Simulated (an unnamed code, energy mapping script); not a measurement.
# NaCrBr3 in a distorted perovskite structure: J from the energies of magnetic orders (octahedra turned by 15°)

Wanted: the magnetic order of NaCrBr3 in a distorted perovskite structure, its couplings and an estimate of its ordering temperature, by PBEsol+U (3.32 eV).

Method: PBEsol with U = 3.32 eV on Cr d, ortho-atomic projectors; plane waves, U on orthogonalised atomic orbitals unless named otherwise, collinear spin, no spin–orbit coupling, in the unnamed code.

**1. Starting point**

The structure is tetragonal, space group P4/mbm (No. 127). Conventional cell: a = 7.094 Å, b = 7.094 Å, c = 5.193 Å, α = 90.00°, β = 90.00°, γ = 90.00°. Nearest to Na lie 8 Br at 3.18 to 3.55 Å. Nearest to Cr lie 6 Br at 2.60 Å. Nearest to Br lie 2 Cr at 2.60 Å and 4 Na at 3.55 Å. Br has 2 Cr at 2.60 Å and 2 Na at 3.18 Å nearest. perovskite prototype, lattice guessed from radii. Farther neighbours and most contacts between anions are not listed.

This cell was built for the study (perovskite prototype, lattice guessed from radii), not taken from an experiment; the compound need not form in this structure.

The parent cell was relaxed beforehand in the unnamed code under PBEsol with U = 3.15 eV on Cr d, ortho-atomic projectors, from parallel moments.

This cell differs from the relaxed one by: octahedra turned by 15°. The bonds from the magnetic cation to the anions keep their length, so the cell shrinks in the plane.

A Hubbard U penalises fractional filling of the shell. It raises the cost of virtual hops to the neighbours, so couplings that rest on such hops usually weaken.

**2. Seed run in the crystal's own cell**

A corrected shell can settle in several orbital fillings. One parallel run, with an occupation width a fifth wider than the orders use, therefore is to supply the occupation matrices. All orders start from them.

input.yaml reads:

```yaml
crystal:
  lattice:
    - [5.016523073, 5.016523073, 0.0]
    - [-5.016523073, 5.016523073, 0.0]
    - [0.0, 0.0, 5.193486846]
  atoms:
    - { symbol: Na, position: [0.0, 0.5, 0.5] }
    - { symbol: Na, position: [0.5, 0.0, 0.5] }
    - { symbol: Cr, position: [0.0, 0.0, 0.0], spin: 3.0 }
    - { symbol: Cr, position: [0.5, 0.5, 0.0], spin: 3.0 }
    - { symbol: Br, position: [0.0, 0.0, 0.5] }
    - { symbol: Br, position: [0.5, 0.5, 0.5] }
    - { symbol: Br, position: [0.316987298, 0.183012702, 0.0] }
    - { symbol: Br, position: [0.683012702, 0.816987298, 0.0] }
    - { symbol: Br, position: [0.183012702, 0.683012702, 0.0] }
    - { symbol: Br, position: [0.816987298, 0.316987298, 0.0] }
magnetization:
  spin_polarized: true
kpoints:
  mp_grid: { grid: [5, 5, 7] }
hamiltonian:
  xc: pbesol
  hubbard:
    sites: [{ species: Cr, l: d, u_eff: 3.32 }]
    projectors: ortho-atomic
scf:
  occupations: { method: fermi_dirac, width: 0.06 }
output:
  eigenvalues: true
```

Run with:

```sh
> dft run input.yaml --threads 4 --pin off --max-ram 8192MiB --backend cpu --events-out ev --progress --plain --runs-dir out
```

Numbers of over 12 decimals in the logs are rounded to 6 here.

What it wrote:

```text
Engine: dft, aarch64-unknown-linux-gnu
Pseudopotentials: kind: paw
Pseudopotential: Na, paw, valence charge 9, recommended cutoff 420 eV (normal), Na.paw
Pseudopotential: Cr, paw, valence charge 14, recommended cutoff 420 eV (normal), Cr.paw
Pseudopotential: Br, paw, valence charge 7, recommended cutoff 420 eV (normal), Br.paw
Functional definition: PBEsol
  exchange = pbesol_x
  correlation = pbesol_c
Crystal: 10 atoms, lattice volume = 261.393 Å³
Basis set: ecut = 420 eV, 5109 PW (Γ)
Bands: 57, of which v1, the nominal top of the filled ones, is band 44 counted from 1 (43 counted from 0)
Symmetry: 16 space group operations
Space group: P4/mbm (ITA 127), of the structure as read, at distance tolerance 6.4e-5 Å
Magnetic group: BNS 127.387 (UNI 1047), of the structure as read, at distance tolerance 6.4e-5 Å
k-points: 24 of 175
Non-local potential: Na, projectors of the file, l = 0: 3, l = 1: 2, l = 2: 1
Non-local potential: Cr, projectors of the file, l = 0: 3, l = 1: 2, l = 2: 3, l = 3: 1
Non-local potential: Br, projectors of the file, l = 0: 2, l = 1: 2, l = 2: 2
PAW form: soft (Blöchl's): semilocal exchange-correlation on the pseudo side does not see the compensation charge
PAW frozen core: Na, regenerated for the run's functional, and the local potential with it (the file was generated under x = pbe(κ = 0.804, μ = 0.219515), c = pbe(β = 0.066725))
PAW frozen core: Cr, regenerated for the run's functional, and the local potential with it (the file was generated under x = pbe(κ = 0.804, μ = 0.219515), c = pbe(β = 0.066725))
PAW frozen core: Br, regenerated for the run's functional, and the local potential with it (the file was generated under x = pbe(κ = 0.804, μ = 0.219515), c = pbe(β = 0.066725))
PAW one-centre angular grid: Na, 110 points (default); XC on 64 Gauss nodes
PAW one-centre angular grid: Cr, 590 points (default); XC on 64 Gauss nodes
PAW one-centre angular grid: Br, 110 points (default); XC on 64 Gauss nodes
Initial density: superposition of atomic densities (chi_scale 0.1, normalization cell, long waves kept (reshape's long-wave potential 0.01 eV rms))
Starting moments: Σ|m| = 6 μB on 2 of 10 sites
Initial wavefunctions: pseudopotential atomic-orbital guess
Functional: x = pbesol(κ = 0.804, μ = 0.123457), c = pbesol(β = 0.046)
SCF iter   1: F=—  HF=-26076.258125 eV  |F-HF|=—  |Δ(HF+E_count)|=         —  Δρ=5.46e-2 (↑5.46e-2 ↓2.20e-2)  dr2=1.07e1  dr2_m=1.92e0  M=8.000 μB ∫|m|=8.766 μB  β_m=1.00  ethr=3.10e-3  ⟨swp⟩=8.0  Hψ=11739  notcnv=0  defer=20
preconditioner: auto → Kerker (q_TF=auto, 2.276 Å⁻¹)  [metal: Δε(μ)=0.046 eV  Ē_g=8.744 eV  σ=0.060 eV  W_gap=0.19  n_scr=46 (ndim 8)  ℏωp=17.2 eV  f_vac=0.001  D(μ)=1.64/eV (n_scr^D=4)]
[...]
SCF iter  13: F=—  HF=-26075.260683 eV  |F-HF|=—  |Δ(HF+E_count)|=   8.47e-6  Δρ=3.05e-5 (↑3.05e-5 ↓1.85e-5)  dr2=1.62e-5  dr2_m=3.21e-7  M=8.000 μB ∫|m|=8.863 μB  β_m=0.89  ethr=7.49e-8  ⟨swp⟩=1.9  Hψ=3201  notcnv=0  defer=182
SCF iter  14: F=—  HF=-26075.260680 eV  |F-HF|=—  |Δ(HF+E_count)|=   2.42e-6  Δρ=1.46e-5 (↑1.46e-5 ↓9.64e-6)  dr2=2.79e-6  dr2_m=7.08e-8  M=8.000 μB ∫|m|=8.864 μB  β_m=0.93  ethr=1.85e-8  ⟨swp⟩=2.9  Hψ=4765  notcnv=0  defer=182
SCF iter  15: F=—  HF=-26075.260680 eV  |F-HF|=—  |Δ(HF+E_count)|=   3.14e-7  Δρ=9.60e-6 (↑9.60e-6 ↓4.64e-6)  dr2=7.01e-7  dr2_m=3.22e-8  M=8.000 μB ∫|m|=8.864 μB  β_m=0.97  ethr=3.17e-9  ⟨swp⟩=2.6  Hψ=4214  notcnv=0  defer=182
SCF iter  16: F=-26075.260680 eV  HF=-26075.260680 eV  |F-HF|=1.08e-8  |Δ(HF+E_count)|=   1.04e-7  Δρ=1.98e-6 (↑1.95e-6 ↓1.98e-6)  dr2=6.60e-8  dr2_m=1.15e-10  M=8.000 μB ∫|m|=8.864 μB  ethr=1.14e-10  ⟨swp⟩=11.2  Hψ=10923  notcnv=0
SCF 1 converged in 16 iterations: F = -26075.260680 eV  dr2 = 6.60e-8
[...]
SCF converged after 16 iterations
Magnetization: 8.0000 μB (48.0000 up, 40.0000 down)
Absolute magnetization: 8.8518 μB (∫|ρ↑−ρ↓|, with the PAW one-centre terms)
Spin contamination: 0.2469 ħ² per cell (⟨S²⟩ above its minimum at these occupations)
Per-site moments (μB) at R_I (Å): [(0.00440749, 1.311894), (0.00440749, 1.311894), (3.685541, 1.071157), (3.685541, 1.071157), (-0.046346, 1.071157), (-0.046346, 1.071157), (-0.058108, 1.071157), (-0.058108, 1.071157), (-0.058108, 1.071157), (-0.058108, 1.071157)]
Free energy (F): -26075.260680 eV
Harris-Foulkes:  -26075.260680 eV  (|F-HF|=1.08e-8)
Internal energy: -26075.243032 eV  (E = F + TS)
E sigma→0 (E₀):  -26075.251856 eV
Entropy (-TS):   -0.017648 eV (-1.765 meV/atom)
Fermi energy:    4.940671 eV
--- Per-component energies (eV) ---
  E_band       = -1163.267835
  E_kinetic    = 1728.900066
  E_local      = -8640.608688  (includes V_loc(G=0)·N_el)
  E_nonlocal   = 831.234349
  E_hartree    = 3321.603058
  E_xc         = -1920.157940
  E_vxc        = -1073.326912  (∫ρ·V_xc dr)
  E_hubbard    = 2.492796  (on-site DFT+U / exact-exchange correction)
  E_vhub       = -10.843155  (the Hubbard potential's part of the band-sum identity)
  E_paw        = -16070.106744  (= ΣΔE_a)
  E_vpaw       = -641.827988  (= ΣTr[D̂ρ^β])
  E_aug_tail   = 0.000605  (compensation charges beyond the density's cutoff)
  E_ewald      = -5329.583543
  E_core_change = 0.983009  (= ΣΔE_core)
  E_smearing   = -0.017648  (= −TS)
  E_closure    = -0.000000  (closes the sum)
  Σ components = -26075.260680   (vs F -26075.260680, Δ=0.00e0)
--- Band table (eV; the first three rows and the last of 48) ---
  k-point 0 ↑: bands = [... 40 lower, 2.8263, 2.9568, 3.1901, 3.1901, 3.4417, 3.4417, 3.7380, 3.8991, ... 9 higher]
  k-point 1 ↑: bands = [... 40 lower, 2.8861, 2.9623, 3.2047, 3.2047, 3.4292, 3.4292, 3.9732, 4.1963, ... 9 higher]
  k-point 2 ↑: bands = [... 40 lower, 3.1348, 3.1348, 3.2980, 3.2980, 3.4041, 3.4041, 3.9786, 4.7009, ... 9 higher]
  k-point 23 ↓: bands = [... 40 lower, 8.4253, 8.5321, 8.9323, 9.0756, 9.0887, 9.1001, 9.1688, 9.1896, ... 9 higher]
Occupation matrices written to <dir>
```

The job ended after 54 s (4 threads of Arm Neoverse N1, shared host; peak memory 1.1 GiB; 2.4 min of CPU time).

The column dr2 measures how far the density is from self-consistency, as an energy; F and HF (Harris–Foulkes) agree once it is small.

Numbers from this step:

```
final state                       : ferromagnetic
electrons in the corrected shells : 4.768, 4.768 e
largest moment                    : 3.686 μB
```

**3. Order 1: parallel, cell A of 10 atoms**

Each cell gets its own parallel run on the same mesh, so that most of the mesh error cancels in the differences.

This run holds the same structure in another cell (a 7.094 → 5.193 Å, c 5.193 → 7.094 Å).

input.yaml reads:

```yaml
crystal:
  lattice:
    - [0.0, 0.0, 5.193486846]
    - [5.016523073, 5.016523073, 0.0]
    - [-5.016523073, 5.016523073, 0.0]
  atoms:
    - { symbol: Na, position: [0.5, 0.0, 0.5] }
    - { symbol: Na, position: [0.5, 0.5, 0.0] }
    - { symbol: Cr, position: [0.0, 0.0, 0.0], spin: 3.0 }
    - { symbol: Cr, position: [0.0, 0.5, 0.5], spin: 3.0 }
    - { symbol: Br, position: [0.5, 0.0, 0.0] }
    - { symbol: Br, position: [0.5, 0.5, 0.5] }
    - { symbol: Br, position: [0.0, 0.316987298, 0.183012702] }
    - { symbol: Br, position: [0.0, 0.683012702, 0.816987298] }
    - { symbol: Br, position: [0.0, 0.183012702, 0.683012702] }
    - { symbol: Br, position: [0.0, 0.816987298, 0.316987298] }
magnetization:
  spin_polarized: true
kpoints:
  mp_grid: { grid: [7, 5, 5] }
hamiltonian:
  xc: pbesol
  hubbard:
    sites:
      - { species: Cr, l: d, u_eff: 3.32 }
      - { site: 2, l: d, u_eff: 3.32, starting_ns: [{ spin: up, occupation_matrix: cr3_major }, { spin: down, occupation_matrix: cr3_minor }] }
      - { site: 3, l: d, u_eff: 3.32, starting_ns: [{ spin: up, occupation_matrix: cr4_major }, { spin: down, occupation_matrix: cr4_minor }] }
    projectors: ortho-atomic
    occupation_matrices:
      cr3_major:
        matrix:
          - [0.719, 0.0, 0.0, 0.0, 0.0]
          - [0.0, 0.994, 0.0, 0.0, 0.0]
          - [0.0, 0.0, 0.994, 0.0, 0.0]
          - [0.0, 0.0, 0.0, 0.791, 0.125]
          - [0.0, 0.0, 0.0, 0.125, 0.913]
      cr3_minor:
        matrix:
          - [0.119, 0.0, 0.0, 0.0, 0.0]
          - [0.0, 0.039, 0.0, 0.0, 0.0]
          - [0.0, 0.0, 0.039, 0.0, 0.0]
          - [0.0, 0.0, 0.0, 0.106, -0.033]
          - [0.0, 0.0, 0.0, -0.033, 0.055]
      cr4_major:
        matrix:
          - [0.719, 0.0, 0.0, 0.0, 0.0]
          - [0.0, 0.994, 0.0, 0.0, 0.0]
          - [0.0, 0.0, 0.994, 0.0, 0.0]
          - [0.0, 0.0, 0.0, 0.791, -0.125]
          - [0.0, 0.0, 0.0, -0.125, 0.913]
      cr4_minor:
        matrix:
          - [0.119, 0.0, 0.0, 0.0, 0.0]
          - [0.0, 0.039, 0.0, 0.0, 0.0]
          - [0.0, 0.0, 0.039, 0.0, 0.0]
          - [0.0, 0.0, 0.0, 0.106, 0.033]
          - [0.0, 0.0, 0.0, 0.033, 0.055]
scf:
  occupations: { method: fermi_dirac, width: 0.05 }
output:
  eigenvalues: true
```

What it wrote:

```text
[...]
Crystal: 10 atoms, lattice volume = 261.393 Å³
Basis set: ecut = 420 eV, 5109 PW (Γ)
Bands: 57, of which v1, the nominal top of the filled ones, is band 44 counted from 1 (43 counted from 0)
[... 1 set-up line left out ...]
[...]
k-points: 24 of 175
[...]
Starting moments: Σ|m| = 6 μB on 2 of 10 sites
[...]
SCF iter   1: F=—  HF=-26076.675092 eV  |F-HF|=—  |Δ(HF+E_count)|=         —  Δρ=5.26e-2 (↑5.26e-2 ↓2.24e-2)  dr2=9.10e0  dr2_m=1.95e0  M=8.000 μB ∫|m|=8.803 μB  β_m=1.00  ethr=3.10e-3  ⟨swp⟩=8.2  Hψ=11779  notcnv=0  defer=11
[...]
SCF iter  15: F=-26075.258005 eV  HF=-26075.258005 eV  |F-HF|=6.96e-9  |Δ(HF+E_count)|=   5.10e-8  Δρ=1.31e-6 (↑1.31e-6 ↓1.29e-6)  dr2=2.65e-8  dr2_m=1.20e-10  M=8.000 μB ∫|m|=8.864 μB  ethr=1.14e-10  ⟨swp⟩=2.5  Hψ=5772  notcnv=0
SCF 1 converged in 15 iterations: F = -26075.258005 eV  dr2 = 2.65e-8
[...]
SCF converged after 15 iterations
Magnetization: 8.0000 μB (48.0000 up, 40.0000 down)
Absolute magnetization: 8.8525 μB (∫|ρ↑−ρ↓|, with the PAW one-centre terms)
[...]
Per-site moments (μB) at R_I (Å): [(0.00441375, 1.311894), (0.00441375, 1.311894), (3.685636, 1.071157), (3.685636, 1.071157), (-0.046419, 1.071157), (-0.046419, 1.071157), (-0.058133, 1.071157), (-0.058133, 1.071157), (-0.058133, 1.071157), (-0.058133, 1.071157)]
Free energy (F): -26075.258005 eV
[...]
Internal energy: -26075.245950 eV  (E = F + TS)
E sigma→0 (E₀):  -26075.251978 eV
Entropy (-TS):   -0.012055 eV (-1.206 meV/atom)
Fermi energy:    4.941988 eV
[...]
--- Specified on-site occupations, and those of the state reported ---
  electrons in the specified blocks: 9.5380 specified, 9.5356 found
  site 2 (l=d) ↑: largest change of an orbital's occupation 0.0009; electrons 4.4110 specified, 4.4110 found; spectral distance 0.0013
[...]
site 3 (l=d) ↓: largest change of an orbital's occupation 0.0008; electrons 0.3580 specified, 0.3568 found; spectral distance 0.0010
[...]
--- Band table (eV; the first three rows and the last of 48) ---
  k-point 0 ↑: bands = [... 40 lower, 2.8262, 2.9574, 3.1902, 3.1902, 3.4417, 3.4417, 3.7401, 3.9012, ... 9 higher]
  k-point 1 ↑: bands = [... 40 lower, 2.7744, 2.9079, 3.0224, 3.3142, 3.3826, 3.3963, 3.8068, 3.8928, ... 9 higher]
  k-point 2 ↑: bands = [... 40 lower, 2.9170, 3.0676, 3.2051, 3.2217, 3.2742, 3.3279, 3.8473, 3.8707, ... 9 higher]
  k-point 23 ↓: bands = [... 40 lower, 8.4260, 8.5327, 8.9323, 9.0757, 9.0887, 9.1001, 9.1702, 9.1909, ... 9 higher]
Occupation matrices written to <dir>
```

It took 48 s on 4 threads; peak memory 1.1 GiB; 2.4 min of CPU time.

Spin moment in the sphere by atom:

```
atom  spin moment in the sphere (μB)
 Na1                            0.00
 Na2                            0.00
 Cr3                            3.69
 Cr4                            3.69
 Br5                           -0.05
 Br6                           -0.05
 Br7                           -0.06
 Br8                           -0.06
 Br9                           -0.06
Br10                           -0.06
```

The run ends ferromagnetic.

**4. Compensated +− start in cell A (10 atoms)**

This order reverses 4 of the 4 neighbours at 5.02 Å, counted for an average magnetic atom.

input.yaml: that of step 3 with these lines changed.

```diff
@@ -9,3 +9,3 @@
     - { symbol: Cr, position: [0.0, 0.0, 0.0], spin: 3.0 }
-    - { symbol: Cr, position: [0.0, 0.5, 0.5], spin: 3.0 }
+    - { symbol: Cr, position: [0.0, 0.5, 0.5], spin: -3.0 }
     - { symbol: Br, position: [0.5, 0.0, 0.0] }
@@ -26,3 +26,3 @@
       - { site: 2, l: d, u_eff: 3.32, starting_ns: [{ spin: up, occupation_matrix: cr3_major }, { spin: down, occupation_matrix: cr3_minor }] }
-      - { site: 3, l: d, u_eff: 3.32, starting_ns: [{ spin: up, occupation_matrix: cr4_major }, { spin: down, occupation_matrix: cr4_minor }] }
+      - { site: 3, l: d, u_eff: 3.32, starting_ns: [{ spin: up, occupation_matrix: cr4_minor }, { spin: down, occupation_matrix: cr4_major }] }
     projectors: ortho-atomic
```

What it wrote:

```text
[...]
Crystal: 10 atoms, lattice volume = 261.393 Å³
Basis set: ecut = 420 eV, 5109 PW (Γ)
Bands: 57, of which v1, the nominal top of the filled ones, is band 44 counted from 1 (43 counted from 0)
Symmetry: 8 space group operations
[...]
k-points: 28 of 175
[...]
Starting moments: Σ|m| = 6 μB on 2 of 10 sites
Starting magnetic order: altermagnet, g-wave, planar spin-momentum locking; spin-degenerate planes through Γ normal to [0 0 1], [0 1 -1], [0 1 0], [0 1 1] of the run's lattice
[...]
SCF iter   1: F=—  HF=-26076.260028 eV  |F-HF|=—  |Δ(HF+E_count)|=         —  Δρ=4.03e-2 (↑4.03e-2 ↓4.03e-2)  dr2=9.65e0  dr2_m=1.84e0  M=-0.000 μB ∫|m|=8.595 μB  β_m=1.00  ethr=3.10e-3  ⟨swp⟩=6.4  Hψ=12774  notcnv=0  defer=138
[...]
SCF iter  25: F=-26074.848456 eV  HF=-26074.848456 eV  |F-HF|=9.15e-9  |Δ(HF+E_count)|=   2.59e-8  Δρ=8.69e-7 (↑8.69e-7 ↓7.29e-7)  dr2=1.40e-8  dr2_m=1.38e-10  M=-0.531 μB ∫|m|=8.469 μB  ethr=1.14e-10  ⟨swp⟩=12.6  Hψ=11157  notcnv=0
SCF 1 converged in 25 iterations: F = -26074.848456 eV  dr2 = 1.40e-8
[...]
SCF converged after 25 iterations
Magnetization: -0.5307 μB (43.7347 up, 44.2653 down)
Absolute magnetization: 8.4624 μB (∫|ρ↑−ρ↓|, with the PAW one-centre terms)
[...]
Per-site moments (μB) at R_I (Å): [(-4.982334317385192e-5, 1.311894), (-4.9823343172896344e-5, 1.311894), (3.429842, 1.071157), (-3.772318, 1.071157), (-0.012386, 1.071157), (0.040368, 1.071157), (-0.022221, 1.071157), (-0.022221, 1.071157), (-0.022221, 1.071157), (-0.022221, 1.071157)]
Free energy (F): -26074.848456 eV
[...]
Internal energy: -26074.824317 eV  (E = F + TS)
E sigma→0 (E₀):  -26074.836386 eV
Entropy (-TS):   -0.024139 eV (-2.414 meV/atom)
Fermi energy:    5.038794 eV
[...]
--- Specified on-site occupations, and those of the state reported ---
  electrons in the specified blocks: 9.5380 specified, 9.4754 found
[...]
--- Band table (eV; the first three rows and the last of 56) ---
  k-point 0 ↑: bands = [... 40 lower, 2.8481, 3.0081, 3.1843, 3.1843, 5.3270, 7.1234, 8.2215, 8.7083, ... 9 higher]
  k-point 1 ↑: bands = [... 40 lower, 2.8070, 2.9393, 3.0968, 3.1639, 5.3779, 7.4473, 8.3979, 8.7080, ... 9 higher]
  k-point 2 ↑: bands = [... 40 lower, 2.9306, 3.0198, 3.0250, 3.1712, 5.4375, 8.1305, 8.7011, 8.7697, ... 9 higher]
  k-point 27 ↓: bands = [... 40 lower, 3.5997, 3.6162, 3.6404, 4.9781, 5.8597, 7.8223, 8.1446, 8.4677, ... 9 higher]
Occupation matrices written to <dir>
```

Wall time 73 s (4 threads); peak memory 1.1 GiB; 4 min of CPU time.

Spin moment in the sphere by atom:

```
atom  spin moment in the sphere (μB)
 Na1                            0.00
 Na2                            0.00
 Cr3                            3.43
 Cr4                           -3.77
 Br5                           -0.01
 Br6                            0.04
 Br7                           -0.02
 Br8                           -0.02
 Br9                           -0.02
Br10                           -0.02
```

The run ends ferrimagnetic, 207.80 meV a magnetic atom above the parallel order of its cell, a difference that unlike orbital or electronic states can set, not exchange alone (energies taken at zero occupation width, not the printed F).

**5. From energies to couplings**

Each energy difference is a sum of couplings weighted by the pairs that the order reverses. A few near shells are fitted to the differences by least squares. Energies are those extrapolated to zero occupation width, not the free energies F.

The orders side by side; each is measured from the parallel order in the same cell and on the same mesh:

```
         order  atoms  energy (meV a magnetic atom)  moments (μB)  moments kept as typed  opposed neighbours at 5.02 Å
      parallel     10                          0.00          3.69                    yes                             0
compensated +−     10                        207.80  3.43 to 3.77                    yes                             4
```

Fitted to E = −Σ J e·e over ordered pairs of unit vectors (J > 0 favours parallel moments):

```
 pair  distance (Å)  neighbours  J (meV)
Cr–Cr          5.02           4     26.0
```

**6. Results**

```yaml
couplings: not to be trusted
```

What this shows: Between the runs the occupations of the corrected shell change by more than 0.2 electrons in one orbital, or the parallel runs differ in their moments. Whether a run was caught in another orbital state or the shell answers to the reversal itself, the energy differences hold more than the exchange of fixed moments, so a Heisenberg reading is in doubt. The cell was built from a prototype and relaxed before the change was imposed without further relaxation; a distortion that needs a larger cell, or another structure that the compound may prefer, is not captured.

[Logs and program files are shortened in this print: banners, set-up blocks, solver, clock and traceback lines can be left out without a mark of their own.]

[Logs are printed without paths, hosts, clocks, repeated set-up lines and the standing remarks that a program may print on its own settings, such as how far it seeks lower states.]

[Hosts, paths, dates, database ids (printed as entryN), source tags and the programs' standing remarks are cut or masked in the printed files.]

[Where a cell is said to come from a database of computed structures, the database is the Materials Project.]
